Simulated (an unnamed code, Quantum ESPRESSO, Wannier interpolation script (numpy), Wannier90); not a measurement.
# Berry curvature and Hall response of free-standing square Cr monolayer, spacing 2.432 A, part 2 of 3

How large a transverse current does the Berry curvature of free-standing square Cr monolayer, spacing 2.432 A drive, and how does it follow the filling?

Quantum ESPRESSO and Wannier90; PBEsol, plane waves, spinors with spin–orbit coupling; Wannier interpolation.

So far. Step 2 (SCF on spinors): The run ends ferromagnetic, in the typed pattern.

## 7. Check of the interpolation

Level of this step: PBEsol plane-wave DFT on spinors with spin-orbit coupling, PseudoDojo norm-conserving fully relativistic potentials; Wannier interpolation (Wannier90).

Before any sum the model is held against the path.

w.win reads:

```
(the same file with)
geninterp = true
```

Command:

```sh
> OMP_NUM_THREADS=1 postw90.x w > geninterp.out
```

The program printed:

```text
[excerpt: banners, tables of k-points and intermediate centres left out]
                                    SYSTEM
                                    ------
                              Lattice Vectors (Ang)
                    a_1     2.432000   0.000000   0.000000
                    a_2     0.000000   2.432000   0.000000
                    a_3     0.000000   0.000000  14.000000
                   Unit Cell Volume:      82.80474  (Ang^3)
                        Reciprocal-Space Vectors (Ang^-1)
                    b_1     2.583547   0.000000   0.000000
                    b_2     0.000000   2.583547   0.000000
                    b_3     0.000000   0.000000   0.448799
 *----------------------------------------------------------------------------*
 |   Site       Fractional Coordinate          Cartesian Coordinate (Ang)     |
 +----------------------------------------------------------------------------+
 | cr   1   0.00000   0.00000   0.50000   |    0.00000   0.00000   7.00000    |
 *----------------------------------------------------------------------------*
 *-------------------------------- POSTW90 -----------------------------------*
 |  Number of Wannier Functions               :                18             |
 |  Number of electrons per state             :                 1             |
 |  Scissor shift applied to conduction bands :             0.000             |
 |  Number of valence bands                   :       not defined             |
 |  Fermi energy (eV)                         :             0.000             |
 |  Output verbosity (1=low, 5=high)          :                 1             |
 |  Timing Level (1=low, 5=high)              :                 1             |
 |  Optimisation (0=memory, 3=speed)          :                 3             |
[... cut ...]
 *----------------------------------------------------------------------------*
 *----------------------------------------------------------------------------*
 *------------------------Generic Band Interpolation--------------------------*
 |  Compute Properties at given k-points      :                 T             |
 |  Calculate band gradients                  :                 F             |
 |  Write data into a single file             :                 T             |
 *----------------------------------------------------------------------------*
 *---------------------------------- K-MESH ----------------------------------*
 +----------------------------------------------------------------------------+
 |                    Distance to Nearest-Neighbour Shells                    |
 |                    ------------------------------------                    |
 |          Shell             Distance (Ang^-1)          Multiplicity         |
 |          -----             -----------------          ------------         |
 +----------------------------------------------------------------------------+
 | The b-vectors are chosen automatically                                     |
 | The following shells are used:                       1,  2                 |
 +----------------------------------------------------------------------------+
 |                        Shell   # Nearest-Neighbours                        |
 |                        -----   --------------------                        |
 |                          1               4                                 |
 |                          2               2                                 |
 +----------------------------------------------------------------------------+
 | Completeness relation is fully satisfied [Eq. (B1), PRB 56, 12847 (1997)]  |
 +----------------------------------------------------------------------------+
 |                  b_k Vectors (Ang^-1) and Weights (Ang^2)                  |
 |                  ----------------------------------------                  |
 |            No.         b_k(x)      b_k(y)      b_k(z)        w_b           |
 |            ---        --------------------------------     --------        |
 +----------------------------------------------------------------------------+
 |                           b_k Directions (Ang^-1)                          |
 |                           -----------------------                          |
 |            No.           x           y           z                         |
 |            ---        --------------------------------                     |
 +----------------------------------------------------------------------------+
 Reading restart information from file w.chk :
 written on   at 22:27:18 ... done
 *---------------------------------------------------------------------------*
 |                      Generic Band Interpolation routines                  |
 *---------------------------------------------------------------------------*
 |                                All done.                                  |
 *---------------------------------------------------------------------------*
 All done: postw90 exiting
```

Hardware: 1 MPI rank of Arm Neoverse V2, shared host.

Wannier model against the run's bands. Electronic bands along the path, in eV, zero at the Fermi level; # counts the bands kept:

```
  point     #3     #4     #5     #6     #7    #8    #9   #10
      Γ  -3.16  -2.08  -1.50  -0.23   0.33  0.57  0.61  0.85
halfway  -2.11  -1.64  -1.38  -0.54   0.06  0.66  0.71  1.17
      X  -1.12  -0.86  -0.57  -0.05   0.83  1.07  1.53  1.75
halfway  -1.38  -0.78  -0.55  -0.32  -0.04  1.16  1.37  2.56
      M  -1.57  -1.53  -0.03   0.30   0.32  2.50  2.96  4.52
halfway  -1.52  -1.14  -0.99  -0.52   0.19  0.38  0.55  1.40
      Γ  -3.16  -2.08  -1.50  -0.23   0.33  0.57  0.61  0.85
```

The same for DFT:

```csv
point,#3,#4,#5,#6,#7,#8,#9,#10
Γ,-3.16,-2.08,-1.50,-0.23,0.33,0.57,0.61,0.85
X,-1.12,-0.86,-0.57,-0.05,0.83,1.07,1.53,1.75
M,-1.57,-1.53,-0.03,0.30,0.32,2.50,2.96,4.50
Γ,-3.16,-2.08,-1.50,-0.23,0.33,0.57,0.61,0.85
```

Read from the output:

| Item | Value |
| --- | --- |
| miss along the path near the Fermi energy, r.m.s. | 0.0269 eV |
| miss along the path near the Fermi energy, largest | 0.1553 eV |

## 8. Hall conductivity by postw90

postw90 sums the same curvature point by point at zero temperature, here on a coarse mesh as a check of size and sign.

w.win reads:

```
(the same file with)
berry = true
berry_task = ahc
berry_kmesh = 66 66 1
berry_curv_adpt_kmesh = 3
berry_curv_adpt_kmesh_thresh = 50
fermi_energy_min = -1.9991
fermi_energy_max = 0.0009
fermi_energy_step = 0.1
```

Command:

```sh
> OMP_NUM_THREADS=1 mpirun -n 2 postw90.x w > ahc.out
```

The program printed:

```text
[excerpt: banners, tables of k-points and intermediate centres left out]
                                    SYSTEM
                                    ------
                              Lattice Vectors (Ang)
                    a_1     2.432000   0.000000   0.000000
                    a_2     0.000000   2.432000   0.000000
                    a_3     0.000000   0.000000  14.000000
                   Unit Cell Volume:      82.80474  (Ang^3)
                        Reciprocal-Space Vectors (Ang^-1)
                    b_1     2.583547   0.000000   0.000000
                    b_2     0.000000   2.583547   0.000000
                    b_3     0.000000   0.000000   0.448799
 *----------------------------------------------------------------------------*
 |   Site       Fractional Coordinate          Cartesian Coordinate (Ang)     |
 +----------------------------------------------------------------------------+
 | cr   1   0.00000   0.00000   0.50000   |    0.00000   0.00000   7.00000    |
 *----------------------------------------------------------------------------*
 *-------------------------------- POSTW90 -----------------------------------*
 |  Number of Wannier Functions               :                18             |
 |  Number of electrons per state             :                 1             |
 |  Scissor shift applied to conduction bands :             0.000             |
 |  Number of valence bands                   :       not defined             |
 |  Fermi energy     :      21 steps from   -1.999 to    0.001 eV             |
 |  Output verbosity (1=low, 5=high)          :                 1             |
 |  Timing Level (1=low, 5=high)              :                 1             |
 |  Optimisation (0=memory, 3=speed)          :                 3             |
[... cut ...]
 ==========    -0.0000     0.0000   -45.0062
 Fermi energy (ev):   -0.9991
  Points triggering refinement:    4( 0.09%)
 AHC (S/cm)       x          y          z
 ==========    -0.0000     0.0000   -49.3032
 Fermi energy (ev):   -0.8991
  Points triggering refinement:   12( 0.28%)
 AHC (S/cm)       x          y          z
 ==========     0.0000    -0.0000  -124.8277
 Fermi energy (ev):   -0.7991
  Points triggering refinement:    0( 0.00%)
 AHC (S/cm)       x          y          z
 ==========    -0.0000     0.0000  -114.4933
 Fermi energy (ev):   -0.6991
  Points triggering refinement:   24( 0.55%)
 AHC (S/cm)       x          y          z
 ==========     0.0000    -0.0000  -348.6775
 Fermi energy (ev):   -0.5991
  Points triggering refinement:    4( 0.09%)
 AHC (S/cm)       x          y          z
 ==========    -0.0000     0.0000   -64.4129
 Fermi energy (ev):   -0.4991
  Points triggering refinement:    8( 0.18%)
 AHC (S/cm)       x          y          z
 ==========    -0.0000     0.0000   -90.9872
 Fermi energy (ev):   -0.3991
  Points triggering refinement:   40( 0.92%)
 AHC (S/cm)       x          y          z
 ==========    -0.0000     0.0000  -310.6259
 Fermi energy (ev):   -0.2991
  Points triggering refinement:    0( 0.00%)
 AHC (S/cm)       x          y          z
 ==========     0.0000     0.0000   -70.3597
 Fermi energy (ev):   -0.1991
  Points triggering refinement:    0( 0.00%)
 AHC (S/cm)       x          y          z
 ==========    -0.0000     0.0000   -27.2060
 Fermi energy (ev):   -0.0991
  Points triggering refinement:    0( 0.00%)
 AHC (S/cm)       x          y          z
 ==========    -0.0000     0.0000   -38.3730
 Fermi energy (ev):    0.0009
  Points triggering refinement:    4( 0.09%)
 AHC (S/cm)       x          y          z
 ==========    -0.0000     0.0000    14.1805
 All done: postw90 exiting
```

T = 0 K, mesh [66, 66, 1]. Anomalous Hall conductivity, xy against shift of the Fermi energy, zero at the Fermi energy typed for the model:

| shift of the Fermi energy (eV) | anomalous Hall conductivity, xy (e²/h) |
| --- | --- |
| -1.000 | 0.298 |
| -0.900 | 0.387 |
| -0.800 | 0.236 |
| -0.700 | 0.693 |
| -0.600 | 0.717 |
| -0.500 | 0.036 |
| -0.400 | -0.266 |
| -0.300 | -1.31 |
| -0.200 | -0.317 |
| -0.100 | -0.163 |
| 0.000 | -0.178 |
| 0.100 | -0.451 |
| 0.200 | -0.414 |
| 0.300 | -1.26 |
| 0.400 | -0.233 |
| 0.500 | -0.329 |
| 0.600 | -1.12 |
| 0.700 | -0.254 |
| 0.800 | -0.098 |
| 0.900 | -0.139 |
| 1.000 | 0.051 |

The scan is centred on the Fermi energy typed for the model. At zero temperature and on this coarse mesh it is a rough check: at zero shift it gives -0.178 against -0.210 from the script's dense sum, whose Fermi energy is moved by -43 meV.

(Part 2 of 3 ends here.)

[Logs and program files are shortened in this print: banners, set-up blocks, solver, clock and traceback lines can be left out without a mark of their own.]

[Logs are printed without paths, hosts, clocks, repeated set-up lines and the standing remarks that a program may print on its own settings, such as how far it seeks lower states.]

[Hosts, paths, dates, database ids (printed as entryN), source tags and the programs' standing remarks are cut or masked in the printed files.]

[Where a cell is said to come from a database of computed structures, the database is the Materials Project.]

[Lattice constants of own cells that a recipe calls measured were typed without a cited source.]

[This study's Quantum ESPRESSO runs used version 7.5.]
